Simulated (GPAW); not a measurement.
Entries from a set of simulations; values are calculated unless marked as measured.

**Geometry or basis: what sets the conductance of CO in line between two Fe chains**

The cell holds 14 atoms: 12 Fe, 1 C and 1 O. Its edges and angles: a = 9.000 Å, b = 9.000 Å, c = 29.320 Å, α = 90.0°, β = 90.0°, γ = 90.0°. Regions: left lead, 6 atoms (6 Fe); channel, 2 atoms (1 C and 1 O); right lead, 6 atoms (6 Fe). Vacuum lies along a and b. The structure is stacked along c, and the current runs across the ab planes.

```
method                                             : GPAW LCAO, PAW setups; Landauer transmission from Green's functions with principal layers (ASE), zero bias (and 2 further levels or steps)
program                                            : GPAW 26.7.0
settings of one run                                : DZP basis, PBE, grid spacing 0.18 Å, smearing width 0.1 eV, energies (-2, 2, 0.025) eV, broadening 0.0001 eV, 1×1×3 SCF mesh, 17 k-points along the leads, period 6.78 Å, temperature 300 K, bias (0.1, 0.2, 0.5, 1, 1.5, 2) V, collinear spin, starting moments on Fe, summing to 36 μB
cost                                               : 7 runs, 81 min in all on 1 thread of Arm Neoverse V1, shared host (the runs of this entry)
notes                                              : The leads kept an estimated spacing and the cell its length, so the junction may be under some tension or compression. The geometry comes from the orbital basis, which tends to overbind, and kept the symmetry of the start, so a structure of lower symmetry may lie lower. The currents use the zero-bias T(E) throughout, which holds only while the bias is small against the distance to the nearest feature. One magnetic start was tried; another order may lie lower.
conductance                                        : 0.441 G₀
transmission at the Fermi level, mean of the spins : 0.441
```

In the dzp basis the junction conducts 0.441 G₀ at 300 K, with T = 0.441 as the mean of the two spins at the Fermi level; the szp basis reaches that conductance within 10 %. Relaxation moved atoms by up to 0.19 Å and took the conductance from 0.814 to 0.441 G₀, as a ratio a larger change than the step from dzp to the minimal basis.

[Logs are printed without paths, hosts, clocks, repeated set-up lines and the standing remarks that a program may print on its own settings, such as how far it seeks lower states.]

[Hosts, paths, dates, database ids (printed as entryN), source tags and the programs' standing remarks are cut or masked in the printed files.]
